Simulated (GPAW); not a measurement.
# Calculated records

```
! title: Te2Mo (2H monolayer): one start, several treatments of the self-energy
! method: DFT, LDA, plane waves, PAW (and 3 further levels or steps)
! program: GPAW 26.7.0
! settings of one run: cutoff 450 eV, GPAW PAW setups 1.2.1 data release, 9×9×1 k-mesh, nbands 260
! cost: 4 runs, 12 min in all on 4 MPI ranks of Arm Neoverse V1, shared host (the runs of this entry)
! notes: The structure was relaxed with LDA. Limits: no spin-orbit coupling. Bands and cutoff are finite, so the gap is not at the basis limit. The miss can reach some tenths of an eV and take either sign; the mesh is an error of its own.
! one-shot HSE06: 1.736 eV
! G0W0, extrapolated in the cutoff: 1.967 eV
! one-shot PBE0: 2.371 eV
! known limits: not at the basis limit; no spin-orbit coupling
CELL_PARAMETERS angstrom
3.45536 0.00000 0.00000
-1.72768 2.99243 0.00000
0.00000 0.00000 14.90000
ATOMIC_POSITIONS crystal
Mo 0.33333 0.66667 0.50000
Te 0.66667 0.33333 0.62025
Te 0.66667 0.33333 0.37975
```

[Paths, hosts, dates, memory and timing lines, banners, echoed tables and standing remarks are left out of the program output.]

[Logs are printed without paths, hosts, clocks, repeated set-up lines and the standing remarks that a program may print on its own settings, such as how far it seeks lower states.]

[Runs of the session that timed out or met a known fault of the program may be left out.]

[Hosts, paths, dates, database ids (printed as entryN), source tags and the programs' standing remarks are cut or masked in the printed files.]
